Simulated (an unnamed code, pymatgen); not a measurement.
## From a powder pattern to the unit cell

A single-phase powder gives the lines below with X-rays of λ = 0.6887 Å. It contains Mn and Li.

Simulated with pymatgen: kinematic powder X-ray diffraction, neutral independent atoms without anomalous dispersion, Lorentz-polarisation factor of an unpolarised beam without monochromator; isotropic B of 0.97 Å² (Mn) and 1.85 Å² (Li). Listed are lines of intensity 0.1 or more between 1° and 50°.

```
2θ (°)      I
10.455  100.0
17.113    0.3
20.095   60.4
20.998   61.7
24.293   25.5
26.510   17.8
31.725   14.9
34.622   14.8
36.263    9.9
40.356    3.7
40.843   12.6
42.746    3.1
44.129    3.9
47.662    4.6
49.772    1.2
```

Q: What are the crystal system, the lattice parameters and the possible space groups?

Take 1/d² = (2 sin θ/λ)² for each line. The values are whole multiples N of one number, 0.023335 Å⁻², so the metric is cubic with N = h² + k² + l².

```
2θ (°)  1/d² (Å⁻²)   N       hkl  a = d√N (Å)
10.455     0.07001   3       111       6.5462
17.113     0.18669   8       220       6.5462
20.095     0.25669  11       311       6.5462
20.998     0.28002  12       222       6.5463
24.293     0.37337  16       400       6.5462
26.510     0.44336  19       331       6.5464
31.725     0.63005  27  511, 333       6.5463
34.622     0.74670  32       440       6.5464
36.263     0.81673  35       531       6.5463
40.356     1.00342  43       533       6.5463
40.843     1.02674  44       622       6.5463
42.746     1.12008  48       444       6.5463
44.129     1.19005  51  551, 711       6.5464
47.662     1.37673  59  731, 553       6.5464
49.772     1.49342  64       800       6.5464
```

Cell: a = 6.5463 Å; volume 280.5 Å³.

All indices obey h, k, l all odd or all even, so the lattice is face-centred (F). Further conditions: 0kl: k+l=4n (conditions on zones mark glide planes, those on rows screw axes). Absences alone leave Fd-3 and Fd-3m; intensities must choose among them.

The lines alone don't give the cell's content. In the model, 8 formula units of LiMn2 fill the cell, 11.7 Å³ a site, density 5.53 g/cm³.

The structure behind the pattern is LiMn₂ in Fd-3m (no. 227, origin choice 1):

| site | atom | x | y | z |
| --- | --- | --- | --- | --- |
| 16c | Mn | 3/8 | 1/8 | 3/8 |
| 8b | Li | 1/4 | 3/4 | 1/4 |

The structure is made up (other elements in a known structure type) and was relaxed with DFT (PBEsol) in that symmetry; it need not be stable.

What the underlying runs cost (LiMn2), all on 4 threads of Arm Neoverse V2, shared host:

| program | run | level | atoms | k-mesh | cutoff | wall time |
| --- | --- | --- | --- | --- | --- | --- |
| pymatgen | X-ray powder pattern | – | – | – | – | 1.5 s |
| unnamed code | cell relaxation | PBEsol, spin-polarised | 6 | 7×7×7 | 420 eV | 18 s |

[Logs are printed without paths, hosts, clocks, repeated set-up lines and the standing remarks that a program may print on its own settings, such as how far it seeks lower states.]

[A formula made up here can match a known compound.]
